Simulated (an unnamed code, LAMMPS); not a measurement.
# Hybrid functionals on glassy 29BaO-71TiO2 (mol %) (65 atoms), part 2 of 3

Wanted: a ladder of functionals for glassy 29BaO-71TiO2 (mol %) (65 atoms) at one geometry.

unnamed code; Kohn-Sham DFT, PBE, PAW (set soft_2), plane waves.

The cell: 7 Ba, 17 Ti and 41 O. The quench rate of 10 K/ps is many orders above laboratory rates. The starting topology of bonds comes from the classical model. Sampling is at Γ alone, for a cell whose shortest periodic width is 10 Å. No spin–orbit coupling is included.

So far. Step 3 (Plane-wave single point): The r.m.s. force component of 0.66 eV/Å and the pressure of 3.2 GPa set the scale for the differences below.

### 4. Functional HSE06

HSE06 mixes in a quarter of exact exchange at short range, which counters self-interaction, at a higher cost.

This step: Kohn-Sham DFT, HSE06, PAW (set soft_2), plane waves (unnamed code).

Contents of input.yaml:

```yaml
crystal:
  lattice:
    - [9.83355, 0.0, 0.0]
    - [0.0, 9.83355, 0.0]
    - [0.0, 0.0, 9.83355]
  atoms:
    [... the 65 atom lines of step 3 ...]
kpoints:
  mp_grid: { grid: [1, 1, 1] }
hamiltonian:
  xc: hse06
scf:
  occupations: { method: fixed }
output:
  forces: true
  stress: true
  populations: true
  dos:
    method: { smearing: { sigma: 0.08 } }
    de: 0.1
    projected: { site_lists: { Ba: [Ba], O: [O], Ti: [Ti] } }
  eigenvalues: true
```

The run is started by

```bash
$ dft run input.yaml --threads 4 --pin off --max-ram 8192MiB --backend cpu --events-out ev --progress --plain --runs-dir out
```

The log of the run:

```text
Warning: output.stress: scf.convergence.dr2_threshold = 1e-7 eV (the SCF's general default) is looser than the 1.6e-9 eV advised for a printed stress (1e-10 eV for each atom of the cell: 65, of which 16 are counted). What an SCF threshold leaves in a stress goes as its square root, and in the free energy as the threshold itself, and one threshold admits the most on a small cell: [...]
Warning: output.stress: scf.exx.energy_threshold = 1e-6 eV is looser than the 1.6e-7 eV advised for a stress under a hybrid functional (1e-8 eV for each atom of the cell: 65, of which 16 are counted). Every SCF of the exchange loop can meet its threshold on dr2 while the loop round them stops early: [...]
exact exchange: scf.exx.singularity resolves to wigner_seitz, which cuts the screened interaction at the faces of the exchange supercell's Wigner-Seitz cell, so that each pair interacts once, at the shortest of its separations (the periodic images that this leaves out come, [...]
[...]
davidson cushion auto → on  (no smearing: the cushion is to keep the highest requested band from converging to the state above it; pin scf.eigensolver.cushion to override)
Crystal: 65 atoms, lattice volume = 950.892 Å³
Basis set: ecut = 420 eV, 18805 PW (Γ), exchange–correlation on 144×144×144 points (8 copies of the dense FFT grid, shifted against one another)
Bands: 325, of which v1, the nominal top of the filled ones, is band 260 counted from 1 (259 counted from 0)
Symmetry: 1 space group operations
[...]
k-points: 1
[...]
SCF iter   1: F=—  HF=-107496.806836 eV  |F-HF|=—  |Δ(HF+E_count)|=         —  Δρ=4.47e-3  dr2=2.02e-1  ethr=1.77e-3  ⟨swp⟩=12.0  Hψ=1722  notcnv=0
[...]
SCF iter   5: F=—  HF=-107496.851682 eV  |F-HF|=—  |Δ(HF+E_count)|=   3.01e-3  Δρ=3.64e-4  dr2=1.11e-3  ethr=2.18e-7  ⟨swp⟩=5.0  Hψ=1563  notcnv=0
SCF iter   6: F=-107496.851671 eV  HF=-107496.851733 eV  |F-HF|=6.18e-5  |Δ(HF+E_count)|=   5.17e-5  Δρ=1.73e-4  dr2=2.28e-4  ethr=2.14e-7  ⟨swp⟩=4.0  Hψ=818  notcnv=0
SCF 1 stopped early in 6 iterations: F = -107496.851671 eV  dr2 = 2.28e-4
[...]
Exchange kernel: α = 0.2500, screened, ω = 0.2079 Å⁻¹, Wigner–Seitz truncation, v(0) = 897.5001 eV·Å³, q-mesh 1×1×1, nearest image of the exchange supercell L = 9.83 Å, pair-density grid 48×48×48, without the augmentation charges, whose exchange is taken in its separable form (sized by the pseudopotential files, 72×72×72 at the most)
Frozen-core exchange: fock
SCF iter   1: F=—  HF=-107517.534678 eV  |F-HF|=—  |Δ(HF+E_count)|=         —  Δρ=2.67e-2  dr2=9.92e0  ethr=4.39e-7  ⟨swp⟩=13.0  Hψ=2220  notcnv=0
[...]
SCF iter   8: F=—  HF=-107515.375326 eV  |F-HF|=—  |Δ(HF+E_count)|=   6.26e-4  Δρ=1.18e-4  dr2=2.19e-4  ethr=2.83e-7  ⟨swp⟩=4.0  Hψ=900  notcnv=0
SCF iter   9: F=-107515.375277 eV  HF=-107515.375290 eV  |F-HF|=1.34e-5  |Δ(HF+E_count)|=   3.57e-5  Δρ=4.07e-5  dr2=3.40e-5  ethr=3.72e-8  ⟨swp⟩=4.0  Hψ=806  notcnv=0
SCF 2 stopped early in 9 iterations: F = -107515.375277 eV  dr2 = 3.40e-5
  Residual-converged pass: ⟨swp⟩=4.0  Hψ=1107  notcnv=0  max |occ|·‖R‖ = 3.7e-6 eV (tolerance 6.7e-6 eV)  dr2=3.42e-5  dr2_onsite=1.65e-6  max |Δocc| = 0.0e0
[...]
hybrid outer 1: dexx = +4.562e-1 eV, tail = 6.91e-4 eV
[...]
Frozen-core exchange: fock
SCF iter   1: F=—  HF=-107515.367195 eV  |F-HF|=—  |Δ(HF+E_count)|=         —  Δρ=9.98e-5  dr2=7.88e-5  ethr=6.64e-7  ⟨swp⟩=5.0  Hψ=878  notcnv=0
[...]
SCF iter   9: F=—  HF=-107515.367209 eV  |F-HF|=—  |Δ(HF+E_count)|=   8.28e-8  Δρ=1.43e-6  dr2=1.34e-8  ethr=8.88e-12 (applied; sched 1.00e-12)  ⟨swp⟩=13.0  Hψ=1302  notcnv=0
SCF iter  10: F=-107515.367209 eV  HF=-107515.367209 eV  |F-HF|=1.78e-9  |Δ(HF+E_count)|=   2.68e-9  Δρ=6.51e-7  dr2=3.70e-9  ethr=8.74e-12 (applied; sched 1.00e-12)  ⟨swp⟩=2.0  Hψ=715  notcnv=0
SCF 3 converged in 10 iterations: F = -107515.367209 eV  dr2 = 3.70e-9
[...]
hybrid outer 2: dexx = +2.903e-5 eV, tail = 1.27e-7 eV, Δε = 3.68e-3 eV (about 5.59e-5 eV left of the loop's levels), ΔF = 1.14e-2 eV/Å (tail 8.50e-4)
[...]
Frozen-core exchange: fock
SCF iter   1: F=—  HF=-107515.367211 eV  |F-HF|=—  |Δ(HF+E_count)|=         —  Δρ=2.48e-6  dr2=7.27e-8  ethr=1.22e-10  ⟨swp⟩=12.0  Hψ=1145  notcnv=0
[...]
SCF iter   2: F=-107515.367211 eV  HF=-107515.367211 eV  |F-HF|=1.16e-9  |Δ(HF+E_count)|=   1.80e-8  Δρ=3.98e-7  dr2=3.54e-9  ethr=1.32e-11  ⟨swp⟩=3.0  Hψ=802  notcnv=0
SCF 4 converged in 2 iterations: F = -107515.367211 eV  dr2 = 3.54e-9
[...]
hybrid SCF converged: 3 outer / 21 inner (+6 warm-up), last move |dexx| = 9.58e-9 eV, tail = 7.66e-9 eV
Stability not checked: this state was not tested for a lower state beside it, because the functional holds exact exchange (a hybrid, or Hartree-Fock), whose exchange loop this test does not read (fock_operator; see scf.lower_state_search)
Free energy (F): -107515.367211 eV
Frozen-core exchange: fock
[...]
Internal energy: -107515.367211 eV  (E = F + TS)
E sigma→0 (E₀):  -107515.367211 eV
Fermi energy:    6.014088 eV
[...]
Σ components = -107515.367211   (vs F -107515.367211, Δ=-1.46e-11)
--- Forces (eV/Å), atoms counted from 1 ---
  atom   1  Ba    -0.18304920     0.09682184     0.08634742
  atom   2  Ba    -0.20825652    -0.38203220    -0.05733101
  atom   3  Ba    -0.68021256    -0.40300172    -0.22295351
  atom   4  Ba    -0.07464386    -0.78285326     1.59142559
[...]
atom  65  O     -0.22995538    -0.08271137     0.05582474
  max |Σ_I F_I| component: 7.22e-5 eV/Å
--- Stress (GPa, compression-positive) ---
       -2.365902       1.363838      -1.647720
        1.363838      -0.522182      -2.177069
       -1.647720      -2.177069      -1.169976
  P = ⅓ Tr σ = -1.3527 GPa (-13.527 kbar)
--- Band table (eV) ---
[...]
--- Löwdin populations: 65 sites ---
  site symbol       q [e]
     0     Ba      8.2148
     1     Ba      8.2226
     2     Ba      8.1933
[...]
64      O      6.9239
  spilling = 0.006326 (of n_electrons = 520.000000)
```

The job ended after 4.7 min (4 threads of Arm Neoverse V1, shared host; peak memory 2.7 GiB; 18 min of CPU time).

The program notes that the exchange threshold is loose for the stress and the SCF threshold is loose for the stress.

Forces differ from the reference by 159 meV/Å r.m.s., 24 % of their size; the pressure by -4.6 GPa and the gap by +1.5 eV. It took 4.7 min and 27 cycles; the reference's time can't be set against it, since the two runs asked for unlike analyses.

The run gave:

| Quantity | Value |
| --- | --- |
| free energy | -107515.3672 eV |
| free energy per atom | -1654.0826 eV/atom |
| SCF cycles | 27 |
| pressure | -1.353 GPa |
| r.m.s. force component | 0.6299 eV/Å |
| longest force | 2.159 eV/Å |
| Fermi energy | 6.014 eV |
| gap (highest filled to lowest empty level) | 4.117 eV |
| spilling of the projection | 0.006326 |

Length of the force by element and coordination:

```csv
element,coordination,atoms,mean length of the force (eV/Å),spread,least,most
Ba,all,7,0.752,0.517,0.224,1.78
Ba,7,1,0.822,0,0.822,0.822
Ba,10,3,0.862,0.648,0.344,1.78
Ba,11,2,0.815,0.376,0.439,1.19
Ba,12,1,0.224,0,0.224,0.224
O,all,41,0.838,0.383,0.0892,1.88
O,2,1,0.766,0,0.766,0.766
O,3,12,0.823,0.231,0.537,1.25
O,4,23,0.816,0.425,0.0892,1.88
O,5,5,0.994,0.464,0.365,1.73
Ti,all,17,1.38,0.496,0.764,2.16
Ti,4,4,1.1,0.382,0.856,1.76
Ti,5,10,1.31,0.456,0.764,2.16
Ti,6,3,2.00,0.0362,1.96,2.04
```

Löwdin charges by element and coordination (they lack the spilled electrons, 0.051 e an atom on average):

```csv
element,coordination,atoms,mean charge (e),spread,least,most
Ba,all,7,1.79,0.0099,1.78,1.81
Ba,7,1,1.81,0,1.81,1.81
Ba,10,3,1.79,0.0085,1.78,1.80
Ba,11,2,1.78,0.0042,1.78,1.79
Ba,12,1,1.79,0,1.79,1.79
O,all,41,-0.822,0.0709,-1.06,-0.727
O,2,1,-0.803,0,-0.803,-0.803
O,3,12,-0.783,0.045,-0.856,-0.727
O,4,23,-0.843,0.0757,-1.06,-0.741
O,5,5,-0.823,0.0644,-0.905,-0.746
Ti,all,17,1.44,0.0331,1.36,1.48
Ti,4,4,1.39,0.0239,1.36,1.43
Ti,5,10,1.45,0.0208,1.42,1.48
Ti,6,3,1.47,0.0095,1.46,1.48
```

Density of states as counts of states in windows of 1 eV (from the Fermi level), total and the larger projections:

```csv
from (eV),to (eV),total,O p,Ti d
-10,-6,0.0,0.0,0.0
-6,-5,0.6,0.4,0.1
-5,-4,46.5,33.2,10.4
-4,-3,60.2,46.1,11.1
-3,-2,48.1,40.2,5.6
-2,-1,48.2,42.8,3.4
-1,0,41.2,38.2,1.8
0,1,1.3,1.2,0.0
1,3,0.0,0.0,0.0
3,4,0.1,0.0,0.1
4,5,30.9,2.5,26.2
```

The curve was stored every 0.10 eV, coarse against its broadening of 0.08 eV, so these counts are rough.

With fixed occupations the program's Fermi level is the highest filled level; weight inside the gap is the broadening of levels at its edges.

Between -26 and -10 eV lie 124 more states.

The stored curve holds about 370 of the 520 electrons; the rest, give or take the few that broadening carries across the Fermi level, lie in deeper levels below its range.

The levels nearest the highest filled one (over half full), pooled over k-points and spins:

```csv
level less the highest filled one (eV),occupation
-0.257,2
-0.178,2
-0.155,2
-0.128,2
-0.0334,2
0,2
4.12,0
4.17,0
4.26,0
4.32,0
4.39,0
4.42,0
```

### 5. Functional r2SCAN (500 eV)

The meta-GGA r2SCAN uses the kinetic energy density as well as the density and its gradient. Besides, the cutoff goes from 420 to 500 eV.

This step: Kohn-Sham DFT, r2SCAN, PAW (set soft_2), plane waves (unnamed code).

input.yaml, as its differences from that of step 4:

```diff
@@ -10,3 +10,3 @@
 hamiltonian:
-  xc: hse06
+  xc: r2scan
 scf:
```

The log of the run:

```text
[...]
Crystal: 65 atoms, lattice volume = 950.892 Å³
Basis set: ecut = 500 eV, 24111 PW (Γ), exchange–correlation on 288×288×288 points (64 copies of the dense FFT grid, shifted against one another)
Bands: 325, of which v1, the nominal top of the filled ones, is band 260 counted from 1 (259 counted from 0)
Symmetry: 1 space group operations
[...]
k-points: 1
[...]
SCF iter   1: F=—  HF=-107739.222705 eV  |F-HF|=—  |Δ(HF+E_count)|=         —  Δρ=2.16e-2  dr2=5.43e0  dr2_τ=3.78e0  ethr=1.77e-3  ⟨swp⟩=5.0  Hψ=1155  notcnv=0  defer=57
[...]
SCF iter  11: F=—  HF=-107739.724506 eV  |F-HF|=—  |Δ(HF+E_count)|=   2.41e-7  Δρ=3.46e-6  dr2=1.48e-7  dr2_τ=1.09e-8  ethr=1.51e-10  ⟨swp⟩=2.0  Hψ=461  notcnv=0  defer=57
SCF iter  12: F=-107739.724506 eV  HF=-107739.724506 eV  |F-HF|=4.16e-8  |Δ(HF+E_count)|=   5.64e-8  Δρ=2.71e-6  dr2=7.48e-8  dr2_τ=7.88e-9  ethr=1.92e-11  ⟨swp⟩=15.0  Hψ=2067  notcnv=0
SCF 1 converged in 12 iterations: F = -107739.724506 eV  dr2 = 7.48e-8
[...]
SCF converged after 12 iterations
Free energy (F): -107739.724506 eV
[...]
Internal energy: -107739.724506 eV  (E = F + TS)
E sigma→0 (E₀):  -107739.724506 eV
Fermi energy:    6.679741 eV
[...]
Σ components = -107739.724506   (vs F -107739.724506, Δ=0.00e0)
--- Forces (eV/Å), atoms counted from 1 ---
  atom   1  Ba    -0.21155346     0.11684406     0.06091133
  atom   2  Ba    -0.22015394    -0.37176508    -0.03432961
  atom   3  Ba    -0.58410803    -0.34689739    -0.20223218
  atom   4  Ba    -0.12794358    -0.73600668     1.54486456
[...]
atom  65  O     -0.26546847    -0.02383798     0.15728254
  max |Σ_I F_I| component: 1.61e-4 eV/Å
--- Stress (GPa, compression-positive) ---
       -0.885815       1.317537      -1.574057
        1.317537       0.791874      -2.044352
       -1.574058      -2.044351       0.443008
  P = ⅓ Tr σ = 0.1164 GPa (1.164 kbar)
--- Band table (eV) ---
[...]
--- Löwdin populations: 65 sites ---
  site symbol       q [e]
     0     Ba      8.2125
     1     Ba      8.2196
     2     Ba      8.1960
[...]
64      O      6.8877
  spilling = 0.006057 (of n_electrons = 520.000000)
```

The job ended after 38 s (4 threads; peak memory 2.4 GiB).

Forces differ from the reference by 62 meV/Å r.m.s., 9.4 % of their size; the pressure by -3.1 GPa and the gap by +0.34 eV. It took 38 s and 12 cycles; the reference's time can't be set against it, since the two runs asked for unlike analyses.

### 6. Functional LDA

LDA has no gradient correction and tends to overbind.

This step: Kohn-Sham DFT, LDA, PAW (set soft_2), plane waves (unnamed code).

input.yaml, as its differences from that of step 5:

```diff
@@ -10,3 +10,3 @@
 hamiltonian:
-  xc: r2scan
+  xc: lda
 scf:
```

The log of the run:

```text
[...]
Crystal: 65 atoms, lattice volume = 950.892 Å³
Basis set: ecut = 420 eV, 18805 PW (Γ)
Bands: 325, of which v1, the nominal top of the filled ones, is band 260 counted from 1 (259 counted from 0)
Symmetry: 1 space group operations
[...]
k-points: 1
[...]
SCF iter   1: F=—  HF=-104970.632992 eV  |F-HF|=—  |Δ(HF+E_count)|=         —  Δρ=1.75e-2  dr2=2.87e0  ethr=1.77e-3  ⟨swp⟩=5.0  Hψ=1140  notcnv=0  defer=62
[...]
SCF iter  11: F=—  HF=-104970.014597 eV  |F-HF|=—  |Δ(HF+E_count)|=   1.88e-7  Δρ=9.29e-6  dr2=9.50e-7  ethr=3.66e-10  ⟨swp⟩=2.0  Hψ=529  notcnv=0  defer=57
SCF iter  12: F=-104970.014597 eV  HF=-104970.014597 eV  |F-HF|=2.00e-8  |Δ(HF+E_count)|=   8.89e-8  Δρ=2.44e-6  dr2=7.57e-8  ethr=1.92e-11  ⟨swp⟩=13.0  Hψ=1993  notcnv=0
SCF 1 converged in 12 iterations: F = -104970.014597 eV  dr2 = 7.57e-8
[...]
SCF converged after 12 iterations
Free energy (F): -104970.014597 eV
[...]
Internal energy: -104970.014597 eV  (E = F + TS)
E sigma→0 (E₀):  -104970.014597 eV
Fermi energy:    6.586028 eV
[...]
Σ components = -104970.014597   (vs F -104970.014597, Δ=0.00e0)
--- Forces (eV/Å), atoms counted from 1 ---
  atom   1  Ba    -0.13949333     0.09829122     0.10659689
  atom   2  Ba    -0.22666820    -0.39311877    -0.08011967
  atom   3  Ba    -0.85303583    -0.44700835    -0.22083991
  atom   4  Ba     0.01224700    -0.77554230     1.58092521
[...]
atom  65  O     -0.23778262    -0.04024507     0.07169234
  max |Σ_I F_I| component: 1.09e-4 eV/Å
--- Stress (GPa, compression-positive) ---
       -6.428802       1.216462      -1.637011
        1.216462      -4.632553      -2.024952
       -1.637011      -2.024952      -5.246476
  P = ⅓ Tr σ = -5.4359 GPa (-54.359 kbar)
--- Band table (eV) ---
[...]
--- Löwdin populations: 65 sites ---
  site symbol       q [e]
     0     Ba      8.2343
     1     Ba      8.2413
     2     Ba      8.2209
[...]
64      O      6.8168
  spilling = 0.006509 (of n_electrons = 520.000000)
```

Run time: 15 s. Hardware: 4 threads; peak memory 1.2 GiB; 56 s of CPU time.

Forces differ from the reference by 162 meV/Å r.m.s., 25 % of their size; the pressure by -8.7 GPa and the gap by -0.064 eV.

### 7. Functional PBE0

PBE0 mixes in a quarter of exact exchange at all ranges.

This step: Kohn-Sham DFT, PBE0, PAW (set soft_2), plane waves (unnamed code).

input.yaml, as its differences from that of step 6:

```diff
@@ -10,3 +10,3 @@
 hamiltonian:
-  xc: lda
+  xc: pbe0
 scf:
```

The log of the run:

```text
[...]
Crystal: 65 atoms, lattice volume = 950.892 Å³
Basis set: ecut = 420 eV, 18805 PW (Γ), exchange–correlation on 144×144×144 points (8 copies of the dense FFT grid, shifted against one another)
Bands: 325, of which v1, the nominal top of the filled ones, is band 260 counted from 1 (259 counted from 0)
Symmetry: 1 space group operations
[...]
k-points: 1
[...]
SCF iter   1: F=—  HF=-107496.788906 eV  |F-HF|=—  |Δ(HF+E_count)|=         —  Δρ=4.47e-3  dr2=2.02e-1  ethr=1.77e-3  ⟨swp⟩=12.0  Hψ=1722  notcnv=0
[...]
SCF iter   5: F=—  HF=-107496.833731 eV  |F-HF|=—  |Δ(HF+E_count)|=   3.00e-3  Δρ=3.64e-4  dr2=1.11e-3  ethr=2.18e-7  ⟨swp⟩=5.0  Hψ=1563  notcnv=0
SCF iter   6: F=-107496.833722 eV  HF=-107496.833783 eV  |F-HF|=6.15e-5  |Δ(HF+E_count)|=   5.22e-5  Δρ=1.73e-4  dr2=2.28e-4  ethr=2.14e-7  ⟨swp⟩=4.0  Hψ=818  notcnv=0
SCF 1 stopped early in 6 iterations: F = -107496.833722 eV  dr2 = 2.28e-4
[...]
Exchange kernel: α = 0.2500, full range, Wigner–Seitz truncation, v(0) = 3314.0842 eV·Å³, q-mesh 1×1×1, nearest image of the exchange supercell L = 9.83 Å, pair-density grid 48×48×48, without the augmentation charges, whose exchange is taken in its separable form (sized by the pseudopotential files, 72×72×72 at the most)
Frozen-core exchange: fock
SCF iter   1: F=—  HF=-107517.682213 eV  |F-HF|=—  |Δ(HF+E_count)|=         —  Δρ=2.56e-2  dr2=9.07e0  ethr=4.39e-7  ⟨swp⟩=12.0  Hψ=2218  notcnv=0
[...]
SCF iter   7: F=—  HF=-107515.754561 eV  |F-HF|=—  |Δ(HF+E_count)|=   7.17e-4  Δρ=1.98e-4  dr2=4.20e-4  ethr=4.39e-7  ⟨swp⟩=3.0  Hψ=726  notcnv=0
SCF iter   8: F=-107515.754492 eV  HF=-107515.754517 eV  |F-HF|=2.44e-5  |Δ(HF+E_count)|=   4.43e-5  Δρ=4.38e-5  dr2=1.52e-4  ethr=5.65e-8  ⟨swp⟩=4.0  Hψ=933  notcnv=0
SCF 2 stopped early in 8 iterations: F = -107515.754492 eV  dr2 = 1.52e-4
[...]
hybrid outer 1: dexx = +6.019e-1 eV, tail = 9.83e-4 eV
[...]
Frozen-core exchange: fock
SCF iter   1: F=—  HF=-107515.747468 eV  |F-HF|=—  |Δ(HF+E_count)|=         —  Δρ=1.99e-4  dr2=4.97e-4  ethr=9.46e-7  ⟨swp⟩=5.0  Hψ=853  notcnv=0
[...]
SCF iter   8: F=—  HF=-107515.747407 eV  |F-HF|=—  |Δ(HF+E_count)|=   2.65e-7  Δρ=2.38e-6  dr2=5.27e-8  ethr=8.91e-12 (applied; sched 1.27e-12)  ⟨swp⟩=13.0  Hψ=1354  notcnv=0
SCF iter   9: F=-107515.747407 eV  HF=-107515.747407 eV  |F-HF|=3.73e-9  |Δ(HF+E_count)|=   1.22e-8  Δρ=7.02e-7  dr2=9.06e-9  ethr=4.98e-12 (applied; sched 1.27e-12)  ⟨swp⟩=4.0  Hψ=871  notcnv=0
SCF 3 converged in 9 iterations: F = -107515.747407 eV  dr2 = 9.06e-9
[...]
Frozen-core exchange: fock
SCF iter   1: F=—  HF=-107515.747410 eV  |F-HF|=—  |Δ(HF+E_count)|=         —  Δρ=2.43e-6  dr2=7.29e-8  ethr=1.70e-10  ⟨swp⟩=12.0  Hψ=1137  notcnv=0
[...]
SCF iter   3: F=-107515.747410 eV  HF=-107515.747410 eV  |F-HF|=3.16e-9  |Δ(HF+E_count)|=   2.18e-8  Δρ=6.88e-7  dr2=4.15e-9  ethr=1.03e-11 (applied; sched 1.00e-12)  ⟨swp⟩=12.0  Hψ=1165  notcnv=0
SCF 4 converged in 3 iterations: F = -107515.747410 eV  dr2 = 4.15e-9
[...]
Free energy (F): -107515.747410 eV
Frozen-core exchange: fock
[...]
Internal energy: -107515.747410 eV  (E = F + TS)
E sigma→0 (E₀):  -107515.747410 eV
Fermi energy:    5.614462 eV
[...]
Σ components = -107515.747410   (vs F -107515.747410, Δ=0.00e0)
--- Forces (eV/Å), atoms counted from 1 ---
  atom   1  Ba    -0.18374449     0.09935989     0.08557854
  atom   2  Ba    -0.20787826    -0.38277805    -0.05570300
  atom   3  Ba    -0.68063411    -0.40069373    -0.22328837
  atom   4  Ba    -0.07510894    -0.78152906     1.58963372
[...]
atom  65  O     -0.22949441    -0.08346028     0.05495433
  max |Σ_I F_I| component: 1.60e-5 eV/Å
--- Stress (GPa, compression-positive) ---
       -2.459983       1.371077      -1.648250
        1.371077      -0.625391      -2.182299
       -1.648250      -2.182299      -1.269396
  P = ⅓ Tr σ = -1.4516 GPa (-14.516 kbar)
--- Band table (eV) ---
[...]
--- Löwdin populations: 65 sites ---
  site symbol       q [e]
     0     Ba      8.2152
     1     Ba      8.2230
     2     Ba      8.1935
[...]
64      O      6.9254
  spilling = 0.006330 (of n_electrons = 520.000000)
```

Run time: 4.5 min. Hardware: 4 threads; peak memory 2.7 GiB; 17 min of CPU time.

Forces differ from the reference by 161 meV/Å r.m.s., 24 % of their size; the pressure by -4.7 GPa and the gap by +2.3 eV. It took 4.5 min and 26 cycles; the reference's time can't be set against it, since the two runs asked for unlike analyses.

[end of part 2 of 3]

[Logs are printed without paths, hosts, clocks, repeated set-up lines and the standing remarks that a program may print on its own settings, such as how far it seeks lower states.]

[Hosts, paths, dates, database ids (printed as entryN), source tags and the programs' standing remarks are cut or masked in the printed files.]
